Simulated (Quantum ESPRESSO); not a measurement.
# MgS (Niningerite): modes at Γ and the response to a field

Which modes does MgS (Niningerite) have at the zone centre?

Calculated with Quantum ESPRESSO 7.5; DFT PBE, scalar-relativistic, plane waves, GBRV ultrasoft pseudopotentials.

## 1. Starting point

The structure is cubic, space group Fm-3m (No. 225). Conventional cell: a = 5.203 Å, b = 5.203 Å, c = 5.203 Å, α = 90.00°, β = 90.00°, γ = 90.00°. Mg has 6 S at 2.60 Å nearest. Nearest to S lie 6 Mg at 2.60 Å. Farther neighbours and most contacts between anions are not listed.

## 2. A first look

A cheap run with smearing and empty bands tells whether the crystal has a gap, which decides between fixed occupations and smearing later on.

File probe.in:

```
&control
   calculation = 'scf'
   prefix = 'x'
   outdir = './tmp'
   pseudo_dir = './pseudo'
   tprnfor = .true.
   tstress = .true.
   verbosity = 'high'
/
&system
   ibrav = 2
   celldm(1) = 9.83281194
   nat = 2
   ntyp = 2
   ecutwfc = 55.0
   ecutrho = 440.0
   occupations = 'smearing'
   smearing = 'gaussian'
   degauss = 0.01
/
&electrons
   conv_thr = 1.0d-07
   mixing_beta = 0.7
   electron_maxstep = 100
/
ATOMIC_SPECIES
 Mg     24.3050  Mg.upf
 S      32.0600  S.upf
ATOMIC_POSITIONS crystal
 Mg     0.000000000   0.000000000   0.000000000
 S      0.500000000   0.500000000   0.500000000
K_POINTS automatic
 6 6 6 0 0 0
```

On the command line:

```bash
OMP_NUM_THREADS=1 mpirun -n 4 pw.x -nk 4 -in probe.in > probe.out
```

The program printed:

```text
[banners, grids, parts of the stress and lines that vanish by symmetry left out]
Program PWSCF v.7.5
     bravais-lattice index     =            2
     lattice parameter (alat)  =       9.8328  a.u.
[...]
kinetic-energy cutoff     =      55.0000  Ry
     charge density cutoff     =     440.0000  Ry
     scf convergence threshold =      1.0E-07
[...]
Exchange-correlation=  SLA  PW   PBX  PBC
                           (   1   4   3   4   0   0   0)
[...]
48 Sym. Ops., with inversion, found
[...]
(     0          1          0      )
                  (     0          0          1      )
[...]
(  0.0000000  1.0000000  0.0000000 )
                  (  0.0000000  0.0000000  1.0000000 )
[...]
(     1          0         -1      )
                  (     0          0         -1      )
[...]
(  0.0000000 -1.0000000  0.0000000 )
[...]
(     0          1         -1      )
                  (     0          1          0      )
[...]
( -1.0000000  0.0000000  0.0000000 )
                  (  0.0000000  1.0000000  0.0000000 )
[...]
number of k points=    16  Gaussian smearing, width (Ry)=  0.0100
[...]
End of self-consistent calculation
[...]
the Fermi energy is     7.5930 ev
!    total energy              =    -149.63366345 Ry
[...]
convergence has been achieved in   6 iterations
[...]
atom    1 type  1   force =     0.00000000    0.00000000    0.00000000
     atom    2 type  2   force =    -0.00000000    0.00000000   -0.00000000
[...]
Total force =     0.000000     Total SCF correction =     0.000000
[...]
total   stress  (Ry/bohr**3)                   (kbar)     P=       11.33
[...]
XML data file, charge density, pseudopotentials, collected wavefunctions

   JOB DONE.
```

Wall time 4.2 s (4 MPI ranks of Intel Xeon Platinum 8375C at 2.90GHz (Ice Lake), shared host); 15 s of CPU time.

Read from the output:

```yaml
volume_per_atom: 17.61 Å³
pressure: 1.133 GPa
gap_on_the_k_mesh: 2.786 eV
```

A gap of 2.8 eV opens on this mesh, so the crystal is taken as an insulator; the start stands at 1.1 GPa.

## 3. Relaxing the cell and atoms

The relaxation runs at a cutoff a fifth above that of the response, since stress converges more slowly with the basis than frequencies do. Forces and stress are brought to rest with tight thresholds.

File relax.in:

```
&control
   calculation = 'vc-relax'
   prefix = 'x'
   outdir = './tmp'
   pseudo_dir = './pseudo'
   tprnfor = .true.
   tstress = .true.
   forc_conv_thr = 2.0d-05
   etot_conv_thr = 1.0d-07
   nstep = 40
/
&system
   ibrav = 2
   celldm(1) = 9.83281194
   nat = 2
   ntyp = 2
   ecutwfc = 66
   ecutrho = 528.0
   occupations = 'fixed'
   nbnd = 10
/
&electrons
   conv_thr = 1.0d-11
   mixing_beta = 0.7
   electron_maxstep = 100
/
&ions
/
&cell
   press_conv_thr = 0.2
/
ATOMIC_SPECIES
 Mg     24.3050  Mg.upf
 S      32.0600  S.upf
ATOMIC_POSITIONS crystal
 Mg     0.000000000   0.000000000   0.000000000
 S      0.500000000   0.500000000   0.500000000
K_POINTS automatic
 8 8 8 0 0 0
```

On the command line:

```bash
OMP_NUM_THREADS=1 mpirun -n 4 pw.x -nk 4 -in relax.in > relax.out
```

The program printed:

```text
[banners, grids, parts of the stress and lines that vanish by symmetry left out]
[banner, memory and clock lines left out]
Program PWSCF v.7.5

[...]
kinetic-energy cutoff     =      66.0000  Ry
     charge density cutoff     =     528.0000  Ry
     scf convergence threshold =      1.0E-11
[...]
energy convergence thresh.=      1.0E-07
     force convergence thresh. =      2.0E-05
     press convergence thresh. =      2.0E-01
     Exchange-correlation=  SLA  PW   PBX  PBC
                           (   1   4   3   4   0   0   0)
[...]
48 Sym. Ops., with inversion, found
[...]
number of k points=    29
[...]
End of self-consistent calculation
[...]
highest occupied, lowest unoccupied level (ev):     6.2337    9.0219
!    total energy              =    -149.63390197 Ry
[...]
convergence has been achieved in   9 iterations
[...]
atom    1 type  1   force =     0.00000000    0.00000000   -0.00000000
     atom    2 type  2   force =    -0.00000000   -0.00000000    0.00000000
     Total force =     0.000000     Total SCF correction =     0.000000
[...]
total   stress  (Ry/bohr**3)                   (kbar)     P=       10.69
[...]
number of bfgs steps    =   0
[...]
CELL_PARAMETERS (alat=  9.83281194)
[...]
ATOMIC_POSITIONS (crystal)
Mg              -0.0000000000       -0.0000000000        0.0000000000
S                0.5000000000        0.5000000000        0.5000000000
[...]
New effective cutoffs (rho, wfc):  525.64   65.76
[...]
End of self-consistent calculation
[...]
highest occupied, lowest unoccupied level (ev):     6.1719    8.9483
!    total energy              =    -149.63397762 Ry
[...]
convergence has been achieved in   5 iterations
[...]
atom    1 type  1   force =    -0.00000000    0.00000000    0.00000000
     atom    2 type  2   force =    -0.00000000   -0.00000000   -0.00000000
     Total force =     0.000000     Total SCF correction =     0.000000
[...]
total   stress  (Ry/bohr**3)                   (kbar)     P=        6.48
[...]
number of bfgs steps    =   1
[...]
CELL_PARAMETERS (alat=  9.83281194)
[...]
ATOMIC_POSITIONS (crystal)
Mg               0.0000000000        0.0000000000        0.0000000000
S                0.5000000000        0.5000000000        0.5000000000
[...]
New effective cutoffs (rho, wfc):  523.55   65.49
[...]
End of self-consistent calculation
[...]
highest occupied, lowest unoccupied level (ev):     6.1044    8.8679
!    total energy              =    -149.63401856 Ry
[...]
convergence has been achieved in   7 iterations
[...]
atom    1 type  1   force =     0.00000000   -0.00000000    0.00000000
     atom    2 type  2   force =     0.00000000    0.00000000   -0.00000000
     Total force =     0.000000     Total SCF correction =     0.000000
[...]
total   stress  (Ry/bohr**3)                   (kbar)     P=        1.95
[...]
number of bfgs steps    =   2
[...]
CELL_PARAMETERS (alat=  9.83281194)
[...]
ATOMIC_POSITIONS (crystal)
[...]
New effective cutoffs (rho, wfc):  522.65   65.38
[...]
End of self-consistent calculation
[...]
highest occupied, lowest unoccupied level (ev):     6.0753    8.8333
!    total energy              =    -149.63402274 Ry
[...]
convergence has been achieved in   7 iterations
[...]
atom    1 type  1   force =     0.00000000   -0.00000000    0.00000000
     atom    2 type  2   force =    -0.00000000    0.00000000   -0.00000000
     Total force =     0.000000     Total SCF correction =     0.000000
[...]
total   stress  (Ry/bohr**3)                   (kbar)     P=        0.03
[...]
number of bfgs steps    =   3
[...]
small trust_radius: resetting bfgs history
[...]
CELL_PARAMETERS (alat=  9.83281194)
[...]
ATOMIC_POSITIONS (crystal)
[...]
New effective cutoffs (rho, wfc):  522.64   65.38
[...]
End of self-consistent calculation
[...]
highest occupied, lowest unoccupied level (ev):     6.0751    8.8331
!    total energy              =    -149.63402274 Ry
[...]
convergence has been achieved in   3 iterations
[...]
atom    1 type  1   force =     0.00000000   -0.00000000    0.00000000
     atom    2 type  2   force =     0.00000000   -0.00000000   -0.00000000
     Total force =     0.000000     Total SCF correction =     0.000000
[...]
total   stress  (Ry/bohr**3)                   (kbar)     P=        0.02
[...]
bfgs converged in   5 scf cycles and   4 bfgs steps
[...]
End of BFGS Geometry Optimization
     Final enthalpy           =    -149.6340227389 Ry
     File ./tmp/x.bfgs deleted, as requested
[...]
CELL_PARAMETERS (alat=  9.83281194)
[...]
ATOMIC_POSITIONS (crystal)
Mg               0.0000000000        0.0000000000       -0.0000000000
S                0.5000000000        0.5000000000        0.5000000000
[...]
Final scf calculation at the relaxed structure.
[...]
kinetic-energy cutoff     =      66.0000  Ry
     charge density cutoff     =     528.0000  Ry
     scf convergence threshold =      1.0E-13
[...]
press convergence thresh. =      2.0E-01
     Exchange-correlation=  SLA  PW   PBX  PBC
                           (   1   4   3   4   0   0   0)
[...]
48 Sym. Ops., with inversion, found
[...]
number of k points=    29
[...]
c_bands:  1 eigenvalues not converged
[...]
End of self-consistent calculation
[...]
highest occupied, lowest unoccupied level (ev):     6.0751    8.8331
!    total energy              =    -149.63402910 Ry
[...]
convergence has been achieved in   9 iterations
[...]
atom    1 type  1   force =     0.00000000    0.00000000    0.00000000
     atom    2 type  2   force =     0.00000000    0.00000000   -0.00000000
     Total force =     0.000000     Total SCF correction =     0.000000
[...]
total   stress  (Ry/bohr**3)                   (kbar)     P=       -0.01
[...]
XML data file, charge density, pseudopotentials, collected wavefunctions
```

Wall time 26 s (4 MPI ranks); 1.7 min of CPU time.

Relaxation path:

| step | energy less that of the first step (eV) | largest force (eV/Å) | pressure (GPa) | volume (Å³) |
| --- | --- | --- | --- | --- |
| 1 | 0.0000 | 0.0000 | 1.07 | 35.22 |
| 2 | -0.0010 | 0.0000 | 0.65 | 35.41 |
| 3 | -0.0016 | 0.0000 | 0.20 | 35.62 |
| 4 | -0.0016 | 0.0000 | 0.00 | 35.72 |
| 5 | -0.0016 | 0.0000 | 0.00 | 35.72 |
| 6 | -0.0017 | 0.0000 | 0.00 | 35.72 |

| conventional cell, symmetrised | before | after | change |
| --- | --- | --- | --- |
| a (Å) | 5.203 | 5.228 | +0.5 % |
| b (Å) | 5.203 | 5.228 | +0.5 % |
| c (Å) | 5.203 | 5.228 | +0.5 % |
| volume (Å³/atom) | 17.61 | 17.86 | +1.4 % |

The relaxed structure:

```cif
data_structure
_symmetry_space_group_name_H-M 'P 1'
_symmetry_Int_Tables_number 1
_cell_length_a 3.6965
_cell_length_b 3.6965
_cell_length_c 3.6965
_cell_angle_alpha 60.000
_cell_angle_beta 60.000
_cell_angle_gamma 60.000
_cell_volume 35.72
loop_
_atom_site_label
_atom_site_type_symbol
_atom_site_fract_x
_atom_site_fract_y
_atom_site_fract_z
_atom_site_occupancy
Mg1 Mg 0.00000 0.00000 0.00000 1
S2 S 0.50000 0.50000 0.50000 1
```

The last row of the table of steps is pw.x's closing run on a basis chosen anew for the final cell, so its energy can jump.

Read from the output:

```yaml
volume_per_atom: 17.86 Å³
pressure: -0.001 GPa
gap_on_the_k_mesh: 2.758 eV
```

The volume changes by +1.4 % from the cell with which this run began.

## 4. Ground state

The response is built on this ground state, so it is converged far tighter than an energy would need. With a gap, occupations are fixed, which also allows the response to an electric field.

File scf.in:

```
&control
   calculation = 'scf'
   prefix = 'x'
   outdir = './tmp'
   pseudo_dir = './pseudo'
   tprnfor = .true.
   tstress = .true.
/
&system
   ibrav = 2
   celldm(1) = 9.87890541
   nat = 2
   ntyp = 2
   ecutwfc = 55.0
   ecutrho = 440.0
   occupations = 'fixed'
   nbnd = 10
/
&electrons
   conv_thr = 1.0d-12
   mixing_beta = 0.7
   electron_maxstep = 100
/
ATOMIC_SPECIES
 Mg     24.3050  Mg.upf
 S      32.0600  S.upf
ATOMIC_POSITIONS crystal
 Mg     0.000000000   0.000000000   0.000000000
 S      0.500000000   0.500000000   0.500000000
K_POINTS automatic
 8 8 8 0 0 0
```

On the command line:

```bash
OMP_NUM_THREADS=1 mpirun -n 4 pw.x -nk 4 -in scf.in > scf.out
```

The program printed:

```text
[banners, grids, parts of the stress and lines that vanish by symmetry left out]
[banner, memory and clock lines left out]
Program PWSCF v.7.5

[...]
kinetic-energy cutoff     =      55.0000  Ry
     charge density cutoff     =     440.0000  Ry
     scf convergence threshold =      1.0E-12
[...]
Exchange-correlation=  SLA  PW   PBX  PBC
                           (   1   4   3   4   0   0   0)
[...]
48 Sym. Ops., with inversion, found
[...]
number of k points=    29
[...]
End of self-consistent calculation
[...]
highest occupied, lowest unoccupied level (ev):     6.0752    8.8332
!    total energy              =    -149.63398474 Ry
[...]
convergence has been achieved in  10 iterations
[...]
atom    1 type  1   force =     0.00000000    0.00000000    0.00000000
     atom    2 type  2   force =     0.00000000    0.00000000    0.00000000
     Total force =     0.000000     Total SCF correction =     0.000000
[...]
total   stress  (Ry/bohr**3)                   (kbar)     P=        0.26
[...]
XML data file, charge density, pseudopotentials, collected wavefunctions
```

Run time: 5.7 s. Hardware: 4 MPI ranks; 22 s of CPU time.

This step gave:

* pressure: 0.02600 GPa

The cell stands at 0.026 GPa, close enough for phonons.

[end of part 1 of 5]

[Host names and launcher messages were left out of these logs when they were recorded.]

[Logs are printed without paths, hosts, clocks, repeated set-up lines and the standing remarks that a program may print on its own settings, such as how far it seeks lower states.]

[Hosts, paths, dates, database ids (printed as entryN), source tags and the programs' standing remarks are cut or masked in the printed files.]
